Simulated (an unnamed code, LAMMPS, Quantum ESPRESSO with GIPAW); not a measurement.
# P6Al4Li2O22: from melt to NMR spectrum, part 2 of 3

LAMMPS, the unnamed code and Quantum ESPRESSO with GIPAW; PBEsol.

So far: Making the glass; Relaxation by DFT.

### 3. Field gradients

Nuclei with spin above ½ feel the field gradient, which sets the width and offset of their lines. It is a ground-state property, so one SCF run gives it.

This step: DFT, PBEsol, plane waves, PAW, scalar-relativistic, field gradients; PAW set soft_1, on the relaxed atoms.

The input, input.yaml:

```yaml
crystal:
  lattice:
    - [7.30268904, -0.03446195, -0.10022178]
    - [-0.03446195, 7.08731167, -0.36637267]
    - [-0.10022178, -0.36637267, 7.68303794]
  atoms:
    - { symbol: P, position: [0.23143792, 0.9557937, 0.74021012] }
    - { symbol: P, position: [0.95260608, 0.45210223, 0.40726243] }
[... 26 atom lines left out ...]
    - { symbol: O, position: [0.04687576, 0.07206694, 0.73712278] }
    - { symbol: O, position: [1.02382503, 0.65297778, 0.35685408] }
    - { symbol: O, position: [0.72457292, 0.07223412, 0.63508633] }
    - { symbol: O, position: [0.4493135, 0.05451234, 0.29703843] }
    - { symbol: O, position: [0.87661546, 0.67401057, 0.06445333] }
    - { symbol: O, position: [0.86064804, 0.33569821, 0.26057058] }
  symmetry: { detect: false }
kpoints:
  mp_grid: { grid: [2, 2, 2] }
scf:
  occupations: { method: fixed }
hamiltonian:
  xc: pbesol
  pseudopotentials:
    kind: paw
    frozen_core: stored
    paw: { folder: soft_1 }
    xc_functional: pbe
output:
  forces: true
  stress: true
  efg: { quadrupole_moments_barn: { Al: 0.1466, Li: -0.0401, O: -0.02558 } }
  write_density: true
  write_potential: true
  elf: true
  volumetric_format: npy
```

Started as:

```console
> dft run input.yaml --threads 4 --pin off --max-ram 14336MiB --backend cpu --events-out ev --progress --plain --runs-dir out
```

The log of the run:

```text
[... set-up, SCF cycles and energies left out ...]
--- PAW observables at the nuclei: V_zz in 10²¹ V/m², potentials from the cell's mean, atoms counted from 1 ---
  atom   1  P  V_zz =    -4.822340   η = 0.9500   by run symmetry: not_imposed
            electrostatic potential = -1487.886535 V   contact ρ = none
  atom   2  P  V_zz =    -5.933320   η = 0.7681   by run symmetry: not_imposed
            electrostatic potential = -1487.277749 V   contact ρ = none
  atom   3  P  V_zz =    +5.266359   η = 0.1637   by run symmetry: not_imposed
            electrostatic potential = -1487.339020 V   contact ρ = none
  atom   4  P  V_zz =    -4.542118   η = 0.3865   by run symmetry: not_imposed
            electrostatic potential = -1488.719783 V   contact ρ = none
  atom   5  P  V_zz =    +4.686946   η = 0.1383   by run symmetry: not_imposed
            electrostatic potential = -1487.177808 V   contact ρ = none
  atom   6  P  V_zz =    -4.842842   η = 0.9458   by run symmetry: not_imposed
            electrostatic potential = -1488.069502 V   contact ρ = none
  atom   7  Al V_zz =    +1.270677   η = 0.7576   by run symmetry: not_imposed   C_q = +4.5043 MHz
            electrostatic potential = -1225.909792 V   contact ρ = none
  atom   8  Al V_zz =    +1.416760   η = 0.9125   by run symmetry: not_imposed   C_q = +5.0221 MHz
            electrostatic potential = -1226.237842 V   contact ρ = none
  atom   9  Al V_zz =    +2.626028   η = 0.6519   by run symmetry: not_imposed   C_q = +9.3087 MHz
            electrostatic potential = -1225.377025 V   contact ρ = none
  atom  10  Al V_zz =    +1.723413   η = 0.4547   by run symmetry: not_imposed   C_q = +6.1091 MHz
            electrostatic potential = -1225.125071 V   contact ρ = none
  atom  11  Li V_zz =    +0.239735   η = 0.7005   by run symmetry: not_imposed   C_q = -0.2325 MHz
            electrostatic potential = -168.516421 V   contact ρ = none
  atom  12  Li V_zz =    -0.129105   η = 0.7309   by run symmetry: not_imposed   C_q = +0.1252 MHz
            electrostatic potential = -168.107339 V   contact ρ = none
  atom  13  O  V_zz =    +8.602028   η = 0.2296   by run symmetry: not_imposed   C_q = -5.3205 MHz
            electrostatic potential = -620.452674 V   contact ρ = none
  atom  14  O  V_zz =   +14.450758   η = 0.3223   by run symmetry: not_imposed   C_q = -8.9381 MHz
            electrostatic potential = -617.777995 V   contact ρ = none
  atom  15  O  V_zz =    +9.356490   η = 0.5505   by run symmetry: not_imposed   C_q = -5.7872 MHz
            electrostatic potential = -619.383705 V   contact ρ = none
  atom  16  O  V_zz =   +11.197139   η = 0.2341   by run symmetry: not_imposed   C_q = -6.9257 MHz
            electrostatic potential = -618.904222 V   contact ρ = none
  atom  17  O  V_zz =   +11.075466   η = 0.6898   by run symmetry: not_imposed   C_q = -6.8504 MHz
            electrostatic potential = -618.789803 V   contact ρ = none
  atom  18  O  V_zz =   +10.395952   η = 0.3618   by run symmetry: not_imposed   C_q = -6.4301 MHz
            electrostatic potential = -619.275379 V   contact ρ = none
  atom  19  O  V_zz =   +10.151811   η = 0.2372   by run symmetry: not_imposed   C_q = -6.2791 MHz
            electrostatic potential = -619.018439 V   contact ρ = none
  atom  20  O  V_zz =   +11.089525   η = 0.1624   by run symmetry: not_imposed   C_q = -6.8591 MHz
            electrostatic potential = -618.878285 V   contact ρ = none
  atom  21  O  V_zz =   +10.926848   η = 0.2708   by run symmetry: not_imposed   C_q = -6.7585 MHz
            electrostatic potential = -618.605149 V   contact ρ = none
  atom  22  O  V_zz =   +10.512213   η = 0.1700   by run symmetry: not_imposed   C_q = -6.5020 MHz
            electrostatic potential = -618.950672 V   contact ρ = none
  atom  23  O  V_zz =    +8.399758   η = 0.2439   by run symmetry: not_imposed   C_q = -5.1954 MHz
            electrostatic potential = -620.440411 V   contact ρ = none
  atom  24  O  V_zz =   +11.391962   η = 0.2126   by run symmetry: not_imposed   C_q = -7.0462 MHz
            electrostatic potential = -619.163193 V   contact ρ = none
  atom  25  O  V_zz =   +11.202221   η = 0.1440   by run symmetry: not_imposed   C_q = -6.9288 MHz
            electrostatic potential = -619.428879 V   contact ρ = none
  atom  26  O  V_zz =   +10.925661   η = 0.0494   by run symmetry: not_imposed   C_q = -6.7578 MHz
            electrostatic potential = -619.742943 V   contact ρ = none
  atom  27  O  V_zz =    +8.247664   η = 0.1963   by run symmetry: not_imposed   C_q = -5.1014 MHz
            electrostatic potential = -620.942854 V   contact ρ = none
  atom  28  O  V_zz =   +10.778218   η = 0.2140   by run symmetry: not_imposed   C_q = -6.6666 MHz
            electrostatic potential = -618.751653 V   contact ρ = none
  atom  29  O  V_zz =   +15.447678   η = 0.1820   by run symmetry: not_imposed   C_q = -9.5547 MHz
            electrostatic potential = -618.408657 V   contact ρ = none
  atom  30  O  V_zz =   +14.076557   η = 0.4477   by run symmetry: not_imposed   C_q = -8.7067 MHz
            electrostatic potential = -617.859015 V   contact ρ = none
  atom  31  O  V_zz =   +11.898311   η = 0.1540   by run symmetry: not_imposed   C_q = -7.3594 MHz
            electrostatic potential = -619.304694 V   contact ρ = none
  atom  32  O  V_zz =    -5.063727   η = 0.6819   by run symmetry: not_imposed   C_q = +3.1320 MHz
            electrostatic potential = -618.949540 V   contact ρ = none
  atom  33  O  V_zz =   +11.053726   η = 0.3235   by run symmetry: not_imposed   C_q = -6.8370 MHz
            electrostatic potential = -618.792587 V   contact ρ = none
  atom  34  O  V_zz =    +8.068423   η = 0.1403   by run symmetry: not_imposed   C_q = -4.9905 MHz
            electrostatic potential = -619.702038 V   contact ρ = none
--- Band table (eV; the first three rows and the last of 8) ---
[...]
```

Wall time 14 s (4 threads of Arm Neoverse V1, shared host); peak memory 1.3 GiB; 53 s of CPU time.

The largest coupling is 9.6 MHz, on O29 (bridging P-O-P).

Electrostatic potential energy in the ac plane at fractional y = 0.932, with atoms of P and Al and O within 0.2 Å of it. With pseudopotentials it is smooth inside the atoms' cores, unlike the true potential.

Ten even steps from '_' (-34 eV) to '@' (11 eV), each cell a mean:
```
@@@@@@@@%%##==++%%@@@@@@@@@@@@****@@@@@@
@@@@@@@@%%++::--%%@@@@@@@@@@@@####@@@@@@
@@@@%%####++--++%%@@@@@@@@@@@@@@@@@@@@@@
@@@@##==..::==##@@@@@@@@@@@@@@@@@@@@@@@@
@@%%**..____..**%%@@@@@@@@@@@@@@@@%%@@@@
@@%%++________**%%@@@@@@@@@@@@@@@@@@@@@@
@@%%**::____--##%%@@@@@@@@@@@@@@@@@@@@@@
@@@@%%**++++##%%@@@@%%%%%%%%@@@@@@@@@@@@
@@@@@@%%%%%%%%%%%%%%##****##%%@@@@@@@@@@
@@@@@@@@@@@@@@@@%%##++****++##@@@@@@@@@@
@@@@@@@@@@@@@@@@%%****@@@@++**%%@@@@@@@@
@@@@@@@@@@@@@@@@%%**++%%%%++**%%@@@@@@@@
@@@@@@@@@@@@@@@@%%##++++++++**==++%%@@@@
%%@@@@@@@@@@@@@@%%%%##****##::____++%%%%
##****%%@@%%%%%%%%%%%%%%%%%%::____==####
==____==%%##****##%%@@@@@@@@##====******
::____::**++**++**%%@@@@@@@@@@%%%%######
++....==++**@@%%++##%%@@@@@@@@@@@@%%%%%%
@@######++**@@%%++##%%@@@@@@@@@@@@@@@@@@
@@@@@@%%**++**++++%%@@@@@@@@@@@@@@@@@@@@
@@@@@@@@%%******##%%@@@@@@@@@@@@@@@@@@@@
```
Columns run along a (7.3 Å; values clipped at the 3rd and 97th percentile), rows up along c (7.7 Å). Atoms in or near the plane, at fractional coordinates: P at (0.23, 0.74), Al at (0.32, 0.13), Al at (0.58, 0.47), O at (0.78, 0.32), O at (0.09, 0.20).

Valence density in the ac plane at fractional y = 0.932, with atoms of P and Al and O within 0.2 Å of it. It is the smooth field of the valence electrons, not physical close to the nuclei.

Ten steps, logarithmic in the rise over the least value, from '0' (0.0 e/Å³) to '9' (6.8 e/Å³), each cell a mean:
```
00013576420002466421
00124687520002466421
01134676420001344321
12344555310000122211
33443443200000112112
34443343200001121112
33444444210012322112
12234454321123332101
01123454322223332000
00011344322122221000
00001122221112221100
00000011221112343210
11000001233224676521
22221012343224799642
46643123444224799643
68974223443213677544
79985323332111344334
68874211221000122224
45543111110000011112
12222232210000122211
00112454310001344320
```
Columns run along a (7.3 Å), rows up along c (7.7 Å). Atoms in or near the plane, at fractional coordinates: P at (0.23, 0.74), Al at (0.32, 0.13), Al at (0.58, 0.47), O at (0.78, 0.32), O at (0.09, 0.20).

### 4. The SCF step for GIPAW

gipaw.x reads the ground state of pw.x, so the SCF is repeated there with files that carry the core reconstruction and a tight threshold.

A patched development version of Quantum ESPRESSO. The PAW files were made with ld1.x from the pslibrary 1.0.0 recipes, with GIPAW reconstruction switched on.

The input, scf.in:

```
&control
  calculation = 'scf'
  prefix = 'x'
  outdir = './tmp/'
  pseudo_dir = './'
/
&system
  ibrav = 0
  nat = 34
  ntyp = 4
  ecutwfc = 50
  ecutrho = 330
  nbnd = 90
  nosym = .true.
/
&electrons
  conv_thr = 1.0d-09
  mixing_beta = 0.7
  electron_maxstep = 100
/
ATOMIC_SPECIES
  P 30.974 P.pbesol-n-kjpaw_psl.1.0.0-gipaw.UPF
  Al 26.982 Al.pbesol-n-kjpaw_psl.1.0.0-gipaw.UPF
  Li 6.940 Li.pbesol-sl-kjpaw_psl.1.0.0-gipaw.UPF
  O 15.999 O.pbesol-n-kjpaw_psl.1.0.0-gipaw.UPF
CELL_PARAMETERS angstrom
  7.30268904 -0.03446195 -0.10022178
  -0.03446195 7.08731167 -0.36637267
  -0.10022178 -0.36637267 7.68303794
ATOMIC_POSITIONS crystal
  P 0.23143792 0.95579370 0.74021012
  P 0.95260608 0.45210223 0.40726243
  P 0.60480097 0.55862859 0.59774408
  P 0.35949933 0.46166065 0.08294201
  P 0.93359420 0.79738264 0.23051890
  P 0.84486801 0.11901974 0.80046006
  Al 0.31965921 0.91251081 0.12720621
  Al 0.72815473 0.50350522 0.95917191
  Al 0.58246098 0.95524682 0.47040304
  Al 0.31837075 0.24755617 0.42769444
  Li 0.11596307 0.51155976 0.75260028
  Li 0.68936743 0.15385666 0.15607025
  O 0.19199107 0.75043088 0.69849036
  O 0.81776278 0.52594581 0.55896133
  O 0.56222302 0.38708392 0.06922882
  O 0.77618055 0.90416739 0.31657935
  O 0.34136679 0.05011252 0.59612849
  O 0.86171692 0.33734035 0.83999677
  O 0.60910668 0.61441217 0.79357606
  O 0.50330896 0.37577913 0.53996028
  O 0.10564637 0.36145205 0.51149414
  O 0.53591625 0.71734946 0.49726826
  O 0.78843341 1.02364455 0.95434520
  O 0.32742677 1.00206093 0.92207136
  O 0.38681728 0.67967698 0.13383426
  O 0.27909463 0.36811941 0.23639324
  O 0.25035615 0.41861930 0.91816870
  O 0.09229998 0.93156220 0.20380215
  O 0.04687576 0.07206694 0.73712278
  O 1.02382503 0.65297778 0.35685408
  O 0.72457292 0.07223412 0.63508633
  O 0.44931350 0.05451234 0.29703843
  O 0.87661546 0.67401057 0.06445333
  O 0.86064804 0.33569821 0.26057058
K_POINTS automatic
  2 2 2 1 1 1
```

Started as:

```console
> mpirun -np 4 pw.x -nk 2 -in scf.in > scf.out
```

The log of the run:

```text
bravais-lattice index     =            0
     lattice parameter (alat)  =      13.8015  a.u.
     unit-cell volume          =    2676.2786 (a.u.)^3
     number of atoms/cell      =           34
     number of atomic types    =            4
     number of electrons       =       180.00
     number of Kohn-Sham states=           90
     kinetic-energy cutoff     =      50.0000  Ry
     charge density cutoff     =     330.0000  Ry
     scf convergence threshold =      1.0E-09
     mixing beta               =       0.7000
     number of iterations used =            8  plain     mixing
     Exchange-correlation= SLA-PW-PSX-PSC
                           (   1   4  10   8   0   0   0)
[...]
P                 5.00    30.97400     P ( 1.00)
     Al                3.00    26.98200     Al( 1.00)
     Li                3.00     6.94000     Li( 1.00)
     O                 6.00    15.99900     O ( 1.00)

     No symmetry found
[...]
number of k points=     4
[...]
Dense  grid:   270883 G-vectors     FFT dimensions: (  80,  80,  90)

     Smooth grid:   127841 G-vectors     FFT dimensions: (  64,  64,  72)

     Check: negative core charge=   -0.000003

     Initial potential from superposition of free atoms

     starting charge     179.9807, renormalised to     180.0000
     Starting wfcs are  138 randomized atomic wfcs

     Self-consistent Calculation

     iteration #  1     ecut=    50.00 Ry     beta= 0.70
     Davidson diagonalization with overlap
     ethr =  1.00E-02,  avg # of iterations =  2.0

     total energy              =   -1410.82977554 Ry
     estimated scf accuracy    <      10.77413179 Ry

     iteration #  2     ecut=    50.00 Ry     beta= 0.70
     Davidson diagonalization with overlap
     ethr =  5.99E-03,  avg # of iterations =  6.8

     total energy              =   -1417.67012740 Ry
     estimated scf accuracy    <       4.16437362 Ry

     iteration #  3     ecut=    50.00 Ry     beta= 0.70
     Davidson diagonalization with overlap
     ethr =  2.31E-03,  avg # of iterations =  2.5

     total energy              =   -1417.72700706 Ry
     estimated scf accuracy    <       1.21387674 Ry

     iteration #  4     ecut=    50.00 Ry     beta= 0.70
     Davidson diagonalization with overlap
     ethr =  6.74E-04,  avg # of iterations =  5.0

     total energy              =   -1418.50663785 Ry
     estimated scf accuracy    <       0.09351709 Ry

     iteration #  5     ecut=    50.00 Ry     beta= 0.70
     Davidson diagonalization with overlap
     ethr =  5.20E-05,  avg # of iterations = 10.8

     total energy              =   -1418.52920071 Ry
     estimated scf accuracy    <       0.50654076 Ry

     iteration #  6     ecut=    50.00 Ry     beta= 0.70
     Davidson diagonalization with overlap
     ethr =  5.20E-05,  avg # of iterations =  3.5

     total energy              =   -1418.43466837 Ry
     estimated scf accuracy    <       0.21082455 Ry

[...]
total energy              =   -1418.53977206 Ry
[...]
iteration # 33     ecut=    50.00 Ry     beta= 0.70
     Davidson diagonalization with overlap
     ethr =  9.96E-13,  avg # of iterations = 13.2

     total energy              =   -1418.53977207 Ry
     estimated scf accuracy    <          9.2E-09 Ry

     iteration # 34     ecut=    50.00 Ry     beta= 0.70
     Davidson diagonalization with overlap
     ethr =  9.96E-13,  avg # of iterations =  4.2

     total energy              =   -1418.53977207 Ry
     estimated scf accuracy    <          2.4E-09 Ry

     iteration # 35     ecut=    50.00 Ry     beta= 0.70
     Davidson diagonalization with overlap
     ethr =  9.96E-13,  avg # of iterations =  5.5

     End of self-consistent calculation
     [one-electron energies left out]

!    total energy              =   -1418.53977207 Ry
     total all-electron energy =     -9370.425378 Ry
     estimated scf accuracy    <          7.9E-11 Ry

     The total energy is the sum of the following terms:
     one-electron contribution =    -374.44025950 Ry
     hartree contribution      =     286.98449791 Ry
     xc contribution           =    -209.37803075 Ry
     ewald contribution        =    -540.48756352 Ry
     one-center paw contrib.   =    -581.21841621 Ry

     convergence has been achieved in  35 iterations
[...]
JOB DONE.
```

(Continued in part 3 of 3.)

[Banner, clock, file and message-heading lines were taken out of the pw.x and gipaw.x logs.]

[Logs are printed without paths, hosts, clocks, repeated set-up lines and the standing remarks that a program may print on its own settings, such as how far it seeks lower states.]

[Hosts, paths, dates, database ids (printed as entryN), source tags and the programs' standing remarks are cut or masked in the printed files.]

[Where a shifted k mesh is named, it is that of the shielding runs; field gradients and relaxations by the unnamed code can have run on the unshifted mesh.]

[This study's Quantum ESPRESSO runs used a patched development version (8.0dev).]
